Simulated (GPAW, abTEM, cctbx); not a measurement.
## TiSe: the scripts behind a bonding study

Short scripts, each with its output. The structure was built from the NiAs structure type, with a starting volume within about 10 % of a database entry's, and then relaxed; it need not be the stable form.

## 1. Build the all-electron density and subtract free atoms

```text
cell
1.0
     3.428239060    0.000000000    0.000000000
    -1.714119530    2.968942110    0.000000000
     0.000000000    0.000000000    6.776508220
Se Ti
2 2
Direct
0.333333330 0.666666670 0.250000000
0.666666670 0.333333330 0.750000000
0.000000000 0.000000000 0.000000000
0.000000000 0.000000000 0.500000000
```

```python
import numpy as np
from ase.io import read
from ase.units import Bohr
from gpaw import GPAW, PW, FermiDirac
from gpaw.calculator import GPAW as OldGPAW
from gpaw.mpi import serial_comm, world
from scipy.special import erfc
from scipy.spatial import cKDTree

atoms = read("cell.vasp")
atoms.calc = GPAW(mode=PW(450), xc="PBE", kpts={"size": (6, 6, 3), "gamma": True},
                 occupations=FermiDirac(0.05), maxiter=120, symmetry={"tolerance": 1e-5}, txt="scf.txt")
atoms.get_potential_energy()
rho = atoms.calc.get_all_electron_density(gridrefinement=2)
moments = atoms.get_magnetic_moments() if atoms.calc.get_number_of_spins() == 2 else np.zeros(len(atoms))
total = atoms.get_magnetic_moment() if moments.any() else 0.0
if world.rank == 0:
    free = OldGPAW(mode=PW(450), xc="PBE", txt=None, communicator=serial_comm)
    neutral = atoms.copy()
    neutral.set_initial_magnetic_moments(None)
    free.initialize(neutral)
    free.set_positions(neutral)
    drho = rho - free.get_all_electron_density(gridrefinement=2)
    # GPAW starts from confined atoms: exchange their smooth part for that of the datasets' free atoms
    h = np.stack(np.meshgrid(*[np.fft.fftfreq(n, 1 / n) for n in drho.shape], indexing="ij"), -1)
    gabs = np.linalg.norm(h @ atoms.cell.reciprocal(), axis=-1)
    tails = np.fft.fftn(free.get_pseudo_density(gridrefinement=2))
    g, form, v0 = np.linspace(0, gabs.max(), 1500), {}, 0
    for e in set(atoms.symbols):
        idx = atoms.symbols.search(e)
        d = free.setups[idx[0]].data
        r, w = d.rgd.r_g * Bohr, d.rgd.r_g**2 * d.rgd.dr_g
        j0 = np.sinc(2 * g[:, None] * r)
        smooth = sum(f * p**2 for f, p in zip(d.f_j, d.phit_jg)) + np.sqrt(4 * np.pi) * d.nct_g
        full = sum(f * p**2 for f, p in zip(d.f_j, d.phi_jg)) + np.sqrt(4 * np.pi) * d.nc_g
        phase = sum(np.exp(-2j * np.pi * h @ s) for s in atoms.get_scaled_positions()[idx])
        tails -= np.interp(gabs, g, j0 @ (smooth * w)) * phase * drho.size / atoms.get_volume()
        form[e] = j0 @ (full * w)
        v0 += 2 * np.pi / 3 * 14.3996 * (full * w * r**2).sum() * len(idx)  # V A^3
    tails *= 0.5 * erfc((gabs - 1.8) / 0.25)  # the tails differ at long wavelengths alone
    drho += np.fft.ifftn(tails).real  # crystal minus superposed spherical free atoms
    np.save("drho.npy", drho)
    dv = atoms.get_volume() / drho.size
    print("grid", drho.shape, " electrons %.3f" % (rho.sum() * dv), " moved by bonding %.3f e" % (abs(drho).sum() * dv / 2))
    pts = np.indices(drho.shape).reshape(3, -1).T / drho.shape @ atoms.cell
    shifts = (np.indices((3, 3, 3)).reshape(3, -1).T - 1) @ atoms.cell
    images = (atoms.positions[None] + shifts[:, None]).reshape(-1, 3)
    dist, idx = cKDTree(images).query(pts, k=4)
    out = drho.ravel()[dist[:, 0] > 0.5]
    print("deformation density beyond 0.5 A of the nuclei: max %.3f, min %.3f e/A^3" % (out.max(), out.min()))
    tie = dist < dist[:, :1] + 1e-4
    q = -np.bincount((idx % len(atoms))[tie], (drho.ravel()[:, None] / tie.sum(1, keepdims=True) * tie)[tie], len(atoms)) * dv
    print("atom        x       y       z   Voronoi charge  moment")
    for a, s, c, m in zip(atoms, atoms.get_scaled_positions(), q, moments):
        print("%-2s%-3d %7.4f %7.4f %7.4f %10.3f %10.2f" % (a.symbol, a.index + 1, *s, c, m))
    np.savez("free.npz", g=g, **form)
    print("mean inner potential of superposed free atoms %.3f V" % (v0 / atoms.get_volume()))
    print("total magnetic moment %.3f muB" % total)
```

```console
$ OMP_NUM_THREADS=1 mpirun -n 4 gpaw python run.py > gpaw.log
```

```text
grid (36, 36, 70)  electrons 112.000  moved by bonding 0.567 e
deformation density beyond 0.5 A of the nuclei: max 0.148, min -0.156 e/A^3
atom        x       y       z   Voronoi charge  moment
Se1    0.3333  0.6667  0.2500     -0.063       0.00
Se2    0.6667  0.3333  0.7500     -0.063       0.00
Ti3    0.0000  0.0000  0.0000      0.063       0.00
Ti4    0.0000  0.0000  0.5000      0.063       0.00
mean inner potential of superposed free atoms 21.607 V
total magnetic moment 0.000 muB
```

Time: 16 s on 4 cores of Arm Neoverse N1 (shared host), peak memory 0.7 GiB.

## 2. Fourier-transform the difference

```python
from cctbx import adptbx, crystal, miller, xray
from cctbx.eltbx import tiny_pse
import numpy as np

cs = crystal.symmetry(unit_cell=(3.4282, 3.4282, 6.7765, 90, 90, 120), space_group_symbol='Hall: -P 6c 2c')  # P6_3/mmc
atoms = [  # label, site, U (iso, or U11 U22 U33 U12 U13 U23 in A^2), occupancy
    ("Se1", (1/3, 2/3, 0.25), 0.0000, 1),
    ("Ti1", (0, 0, 0), 0.0000, 1),
]
xs = xray.structure(crystal_symmetry=cs)
for label, site, u, occ in atoms:
    u = adptbx.u_cif_as_u_star(cs.unit_cell(), u) if isinstance(u, tuple) else u
    xs.add_scatterer(xray.scatterer(label, site=site, u=u, occupancy=occ))
xs.scattering_type_registry(table="wk1995")
drho = np.load("drho.npy")
T = np.array([[1, 0, 0], [0, 1, 0], [0, 0, 1]])  # conventional axes in terms of the primitive ones
dF = np.fft.ifftn(drho) * 68.97295  # electrons a conventional cell, indexed by primitive hkl
ms = miller.build_set(cs, anomalous_flag=False, d_min=0.9).sort("resolution")
iam = ms.structure_factors_from_scatterers(xs, algorithm="direct").f_calc()
p1 = xs.expand_to_p1()
z = np.array([tiny_pse.table(sc.scattering_type).atomic_number() for sc in p1.scatterers()])
x = np.array(p1.sites_frac())
free = np.load("free.npz")
print("static structure factors of the conventional cell: F in electrons, V (Mott-Bethe) in volts")
print("   h  k  l      d  |F| table  |F| free   |F| DFT   change   |V| free  |V| DFT  change %")
for h, d, table in list(zip(ms.indices(), ms.d_spacings().data(), iam.data()))[:16]:
    df = dF[tuple(np.rint(np.linalg.solve(T, h)).astype(int))]
    phase = np.exp(2j * np.pi * x @ h)
    f = sum(np.interp(1 / d, free["g"], free[sc.scattering_type]) * p for sc, p in zip(p1.scatterers(), phase))
    fz = (z * phase).sum()
    c = 14.3996 * d * d / (np.pi * cs.unit_cell().volume())
    v0, v1 = abs(fz - f) * c, abs(fz - f - df) * c
    print("%4d%3d%3d %7.4f %9.3f %9.3f %9.3f %8.3f %9.3f %8.3f %8s" % (h + (d, abs(table), abs(f), abs(f + df), abs(f + df) - abs(f), v0, v1, "%.1f" % (100 * (v1 / v0 - 1)) if v0 > 0.02 else "-")))
```

```console
$ python run.py
```

```text
static structure factors of the conventional cell: F in electrons, V (Mott-Bethe) in volts
   h  k  l      d  |F| table  |F| free   |F| DFT   change   |V| free  |V| DFT  change %
   0  0  2  3.3883    23.134    23.195    23.180   -0.016     0.614    0.626      1.9
   1  0  0  2.9689     5.737     5.638     5.656    0.018     2.555    2.545     -0.4
   1  0  1  2.7194    47.879    47.916    48.018    0.102     5.393    5.343     -0.9
   1  0  2  2.2330    56.641    56.548    56.379   -0.169     7.108    7.164      0.8
   1  0  3  1.7977    41.604    41.565    41.494   -0.071     3.721    3.736      0.4
   1  1  0  1.7141    73.972    73.874    73.707   -0.167     7.444    7.477      0.4
   0  0  4  1.6941    73.564    73.467    73.205   -0.261     7.350    7.399      0.7
   1  1  2  1.5295    19.885    19.816    19.743   -0.073     0.651    0.662      1.7
   2  0  0  1.4845     2.383     2.421     2.351   -0.070     1.110    1.120      0.9
   1  0  4  1.4714     2.328     2.369     2.416    0.047     1.098    1.091     -0.6
   2  0  1  1.4501    37.950    37.877    37.751   -0.125     2.936    2.954      0.6
   2  0  2  1.3597    44.327    44.299    44.344    0.045     4.140    4.135     -0.1
   2  0  3  1.2405    35.051    34.979    34.921   -0.058     2.445    2.451      0.2
   1  0  5  1.2329    34.931    34.859    34.837   -0.022     2.427    2.430      0.1
   1  1  4  1.2049    60.930    60.888    60.903    0.015     4.931    4.930     -0.0
   0  0  6  1.1294    18.231    18.101    18.136    0.035     0.500    0.497     -0.6
```

Time: 0.43 s on 1 core of Arm Neoverse N1 (shared host), peak memory 0.08 GiB.

## 3. Propagate a plane wave with and without the bonding term

```python
import abtem
import numpy as np
from ase.build import make_supercell
from ase.io import read

abtem.config.set({"dask.lazy": False, "fft": "fftw", "diagnostics.progress_bar": False})
M = [[0, 1, 0], [0, 0, 1], [2, 1, 0]]  # rows: x, y and beam direction in the primitive cell's axes
unit = make_supercell(read("cell.vasp"), M)
unit.set_cell(list(unit.cell.lengths()) + [90, 90, 90], scale_atoms=True)
unit.positions[:, 2] += 0.4948  # keeps atomic planes off the slice boundaries
unit.wrap()
slab = unit * (2, 2, 104)
print(slab.get_chemical_formula(), "| box %.2f x %.2f x %.2f A" % tuple(slab.cell.lengths()))

# change of the potential by bonding, from the DFT deformation density (Poisson's equation term by term)
drho = np.load("drho.npy")
prim = read("cell.vasp")
h = np.stack(np.meshgrid(*[np.fft.fftfreq(n, 1 / n) for n in drho.shape], indexing="ij"), -1).reshape(-1, 3).astype(int)
g2 = ((h @ prim.cell.reciprocal()) ** 2).sum(1)
keep = (g2 > 0) & (g2 < 2.5**2)
shape = (98, 194, 36)
vg = np.zeros(shape, complex)
hm = h[keep] @ np.array(M).T
move = np.exp(-2j * np.pi * hm[:, 2] * (0.4948 / unit.cell[2, 2] - 0.5 / shape[2]))  # the same shift, sampled at mid-points
vg[tuple(hm.T % np.array(shape)[:, None])] = -14.3996 / np.pi * (np.fft.fftn(drho).ravel() / drho.size)[keep] / g2[keep] * move
dV = np.fft.ifftn(vg).real * vg.size
dV = dV.reshape(98, 194, 6, 6).mean(3) * unit.cell[2, 2] / 6  # V A, projected in each slice
dV = np.tile(dV.transpose(2, 0, 1), (104, 2, 2))


def build(atoms):
    p = abtem.Potential(atoms, gpts=(196, 388), slice_thickness=[slab.cell[2, 2] / 624] * 624,
                        parametrization="lobato", projection="infinite", exit_planes=48).build()
    p.array[:] += BONDING * dV
    return p


sigmas = {'Se': 0.059, 'Ti': 0.064}  # r.m.s. displacement along each axis, A
u = np.array([sigmas[s] for s in slab.symbols])[:, None]
rng = np.random.default_rng(74)


def potentials():
    for _ in range(3):  # frozen phonons, one configuration at a time
        atoms = slab.copy()
        atoms.positions += u * rng.standard_normal((len(atoms), 3))
        atoms.wrap()
        yield build(atoms)


for label, BONDING in (("IAM", 0.0), ("DFT", 1.0)):
    print("=====", label)
    rng = np.random.default_rng(74)  # the same displacements for both
    potential = build(slab)
    print("grid", potential.gpts, "slices", potential.num_slices)
    thickness = potential.exit_thicknesses
    wave = abtem.PlaneWave(energy=300000)
    dp = np.mean([wave.multislice(p).diffraction_patterns(max_angle="valid").array for p in potentials()], axis=0)
    hkl = [(0, 0, 0), (0, 0, 1), (0, 0, 2), (0, 0, 3), (1, -2, 0), (1, -2, 1), (1, -2, 2)]
    nx, ny = dp.shape[-2:]
    print("intensity of each beam, fraction of the incident wave")
    print("  t (A)" + "".join("%9s" % " ".join(map(str, h)) for h in hkl) + "  diffuse    total")
    grid = np.zeros((nx, ny), bool)
    grid[nx // 2 % 2::2, ny // 2 % 2::2] = True
    for t, a in list(zip(thickness, dp))[1:]:
        idx = [np.rint(np.array(M) @ np.linalg.solve([[1, 0, 0], [0, 1, 0], [0, 0, 1]], h)).astype(int) for h in hkl]
        print("%7.1f" % t + "".join("%9.5f" % a[nx // 2 + i[0] * 2, ny // 2 + i[1] * 2] for i in idx) + "%9.4f%9.4f" % (a[~grid].sum(), a.sum()))
```

```console
$ python run.py
```

```text
Se1664Ti1664 | box 6.86 x 13.55 x 617.54 A
===== IAM
grid (196, 388) slices 624
intensity of each beam, fraction of the incident wave
  t (A)    0 0 0    0 0 1    0 0 2    0 0 3   1 -2 0   1 -2 1   1 -2 2  diffuse    total
   47.5  0.68112  0.00001  0.00144  0.00001  0.04910  0.00001  0.00085   0.0217   0.9988
   95.0  0.17071  0.00001  0.01315  0.00005  0.13473  0.00006  0.00516   0.0762   0.9955
  142.5  0.00825  0.00002  0.04414  0.00010  0.13728  0.00013  0.00809   0.1432   0.9912
  190.0  0.22264  0.00003  0.07958  0.00013  0.05944  0.00019  0.00682   0.1917   0.9881
  237.5  0.43005  0.00004  0.08358  0.00009  0.01337  0.00031  0.00595   0.2094   0.9867
  285.0  0.38224  0.00004  0.05419  0.00004  0.02111  0.00038  0.01339   0.2258   0.9852
  332.5  0.19993  0.00017  0.04200  0.00003  0.05212  0.00026  0.02184   0.2606   0.9826
  380.0  0.08570  0.00040  0.07293  0.00007  0.05288  0.00024  0.01678   0.2979   0.9798
  427.5  0.06133  0.00028  0.10798  0.00007  0.04047  0.00033  0.00786   0.3237   0.9776
  475.0  0.06862  0.00007  0.09761  0.00007  0.03577  0.00052  0.00632   0.3411   0.9760
  522.5  0.10394  0.00007  0.05377  0.00015  0.03847  0.00023  0.01213   0.3649   0.9740
  570.0  0.18821  0.00021  0.02495  0.00020  0.02379  0.00027  0.01353   0.3871   0.9718
  617.5  0.25679  0.00033  0.02664  0.00020  0.01083  0.00043  0.00688   0.4036   0.9700
===== DFT
grid (196, 388) slices 624
intensity of each beam, fraction of the incident wave
  t (A)    0 0 0    0 0 1    0 0 2    0 0 3   1 -2 0   1 -2 1   1 -2 2  diffuse    total
   47.5  0.67930  0.00001  0.00146  0.00001  0.04940  0.00001  0.00086   0.0218   0.9988
   95.0  0.16759  0.00001  0.01335  0.00005  0.13493  0.00006  0.00522   0.0765   0.9955
  142.5  0.00881  0.00002  0.04472  0.00010  0.13669  0.00013  0.00818   0.1435   0.9912
  190.0  0.22653  0.00003  0.08026  0.00013  0.05868  0.00019  0.00686   0.1915   0.9881
  237.5  0.43091  0.00004  0.08373  0.00009  0.01325  0.00032  0.00605   0.2090   0.9867
  285.0  0.37872  0.00004  0.05390  0.00004  0.02190  0.00038  0.01363   0.2256   0.9852
  332.5  0.19686  0.00017  0.04236  0.00003  0.05260  0.00027  0.02198   0.2608   0.9826
  380.0  0.08604  0.00040  0.07416  0.00007  0.05258  0.00025  0.01665   0.2979   0.9798
  427.5  0.06261  0.00028  0.10869  0.00007  0.04042  0.00033  0.00776   0.3232   0.9776
  475.0  0.06885  0.00007  0.09664  0.00007  0.03620  0.00052  0.00634   0.3406   0.9760
  522.5  0.10593  0.00007  0.05202  0.00015  0.03853  0.00023  0.01224   0.3648   0.9740
  570.0  0.19375  0.00022  0.02407  0.00020  0.02304  0.00027  0.01347   0.3870   0.9718
  617.5  0.26108  0.00033  0.02673  0.00020  0.01037  0.00044  0.00662   0.4030   0.9700
```

Time: 1.8 min.

## 4. Rock the beam across one reflection

```python
import abtem
import numpy as np
from ase.build import make_supercell
from ase.io import read

abtem.config.set({"dask.lazy": False, "fft": "fftw", "diagnostics.progress_bar": False})
M = [[0, 1, 0], [0, 0, 1], [2, 1, 0]]  # rows: x, y and beam direction in the primitive cell's axes
unit = make_supercell(read("cell.vasp"), M)
unit.set_cell(list(unit.cell.lengths()) + [90, 90, 90], scale_atoms=True)
unit.positions[:, 2] += 0.4948  # keeps atomic planes off the slice boundaries
unit.wrap()
slab = unit * (1, 1, 152)
print(slab.get_chemical_formula(), "| box %.2f x %.2f x %.2f A" % tuple(slab.cell.lengths()))

# change of the potential by bonding, from the DFT deformation density (Poisson's equation term by term)
drho = np.load("drho.npy")
prim = read("cell.vasp")
h = np.stack(np.meshgrid(*[np.fft.fftfreq(n, 1 / n) for n in drho.shape], indexing="ij"), -1).reshape(-1, 3).astype(int)
g2 = ((h @ prim.cell.reciprocal()) ** 2).sum(1)
keep = (g2 > 0) & (g2 < 2.5**2)
shape = (77, 151, 36)
vg = np.zeros(shape, complex)
hm = h[keep] @ np.array(M).T
move = np.exp(-2j * np.pi * hm[:, 2] * (0.4948 / unit.cell[2, 2] - 0.5 / shape[2]))  # the same shift, sampled at mid-points
vg[tuple(hm.T % np.array(shape)[:, None])] = -14.3996 / np.pi * (np.fft.fftn(drho).ravel() / drho.size)[keep] / g2[keep] * move
dV = np.fft.ifftn(vg).real * vg.size
dV = dV.reshape(77, 151, 6, 6).mean(3) * unit.cell[2, 2] / 6  # V A, projected in each slice
dV = np.tile(dV.transpose(2, 0, 1), (152, 1, 1))


def build(atoms):
    p = abtem.Potential(atoms, gpts=(77, 151), slice_thickness=[slab.cell[2, 2] / 912] * 912,
                        parametrization="lobato", projection="infinite", exit_planes=228).build()
    p.array[:] += BONDING * dV
    return p


def potentials():
    yield build(slab)  # atoms at rest


for label, BONDING in (("IAM", 0.0), ("DFT", 1.0)):
    print("=====", label)
    potential = build(slab)
    print("grid", potential.gpts, "slices", potential.num_slices)
    thickness = potential.exit_thicknesses
    h = np.array(M) @ np.linalg.solve(np.array([[1, 0, 0], [0, 1, 0], [0, 0, 1]]), [0, 0, 2])
    ix, iy = round(h[0]) * 1, round(h[1]) * 1
    gxy = h[:2] / unit.cell.lengths()[:2]
    along = gxy / np.hypot(*gxy)
    across = np.array([-along[1], along[0]])
    bragg = 500 * abtem.PlaneWave(energy=300000).wavelength * np.hypot(*gxy)
    print("Bragg angle %.3f mrad; beam tilted 37 mrad off the zone axis across the row" % bragg)
    print("dark-field intensity of 0 0 2 against tilt along the row, in Bragg angles")
    print("  t (A)" + "".join("%8.2f" % s for s in [0.2, 0.4, 0.6, 0.8, 1.0, 1.2, 1.4, 1.6, 1.8, 2.0, 2.2, 2.4, 2.6]))
    rows = []
    row = [(n * ix, n * iy) for n in range(-8, 9)]
    for s in [0.2, 0.4, 0.6, 0.8, 1.0, 1.2, 1.4, 1.6, 1.8, 2.0, 2.2, 2.4, 2.6]:
        tilt = -s * bragg * along + 37 * across
        dp = abtem.PlaneWave(energy=300000, tilt=tuple(tilt)).multislice(potential).diffraction_patterns(max_angle="valid").array
        rows.append(dp[:, dp.shape[1] // 2 + ix, dp.shape[2] // 2 + iy])
        if s == 1.0:
            cx, cy = dp.shape[1] // 2, dp.shape[2] // 2
            share = sum(dp[:, cx + i, cy + j] for i, j in row if abs(i) < cx and abs(j) < cy) / dp.sum(axis=(1, 2))
            total = dp.sum(axis=(1, 2))
    for t, a in list(zip(thickness, np.array(rows).T))[1:]:
        print("%7.1f" % t + "".join("%8.4f" % v for v in a))
    print("at the Bragg tilt, share in the row:", share[1:].round(3).tolist(), "total:", total[1:].round(3).tolist())
```

```console
$ python run.py
```

```text
Se608Ti608 | box 3.43 x 6.78 x 902.56 A
===== IAM
grid (77, 151) slices 912
Bragg angle 2.905 mrad; beam tilted 37 mrad off the zone axis across the row
dark-field intensity of 0 0 2 against tilt along the row, in Bragg angles
  t (A)    0.20    0.40    0.60    0.80    1.00    1.20    1.40    1.60    1.80    2.00    2.20    2.40    2.60
  225.6  0.0165  0.0165  0.0160  0.0154  0.0151  0.0156  0.0163  0.0168  0.0164  0.0147  0.0113  0.0077  0.0046
  451.3  0.0549  0.0592  0.0537  0.0348  0.0213  0.0321  0.0505  0.0573  0.0532  0.0497  0.0303  0.0192  0.0110
  676.9  0.0909  0.0934  0.1025  0.0556  0.0346  0.0514  0.1041  0.0945  0.0887  0.0909  0.0643  0.0467  0.0326
  902.6  0.1327  0.1585  0.1777  0.0460  0.0903  0.0380  0.1741  0.1587  0.1331  0.1290  0.0834  0.0577  0.0379
at the Bragg tilt, share in the row: [0.777999997138977, 0.5860000252723694, 0.7210000157356262, 0.8920000195503235] total: [0.9950000047683716, 0.9909999966621399, 0.9879999756813049, 0.9829999804496765]
===== DFT
grid (77, 151) slices 912
Bragg angle 2.905 mrad; beam tilted 37 mrad off the zone axis across the row
dark-field intensity of 0 0 2 against tilt along the row, in Bragg angles
  t (A)    0.20    0.40    0.60    0.80    1.00    1.20    1.40    1.60    1.80    2.00    2.20    2.40    2.60
  225.6  0.0169  0.0171  0.0165  0.0159  0.0156  0.0161  0.0169  0.0173  0.0169  0.0151  0.0116  0.0079  0.0047
  451.3  0.0565  0.0606  0.0549  0.0357  0.0219  0.0330  0.0517  0.0588  0.0547  0.0512  0.0313  0.0200  0.0116
  676.9  0.0933  0.0958  0.1052  0.0575  0.0363  0.0532  0.1069  0.0969  0.0911  0.0932  0.0664  0.0479  0.0332
  902.6  0.1363  0.1622  0.1815  0.0470  0.0925  0.0389  0.1779  0.1625  0.1366  0.1316  0.0856  0.0591  0.0394
at the Bragg tilt, share in the row: [0.777999997138977, 0.5830000042915344, 0.7179999947547913, 0.890999972820282] total: [0.9950000047683716, 0.9909999966621399, 0.9879999756813049, 0.9829999804496765]
```

Time: 82 s.

[Outputs are excerpts: Python notices, other lines and further rows are left out; steps that failed or that the build refused (PBEsol, TPSS) are not shown.]

[Logs are printed without paths, hosts, clocks, repeated set-up lines and the standing remarks that a program may print on its own settings, such as how far it seeks lower states.]
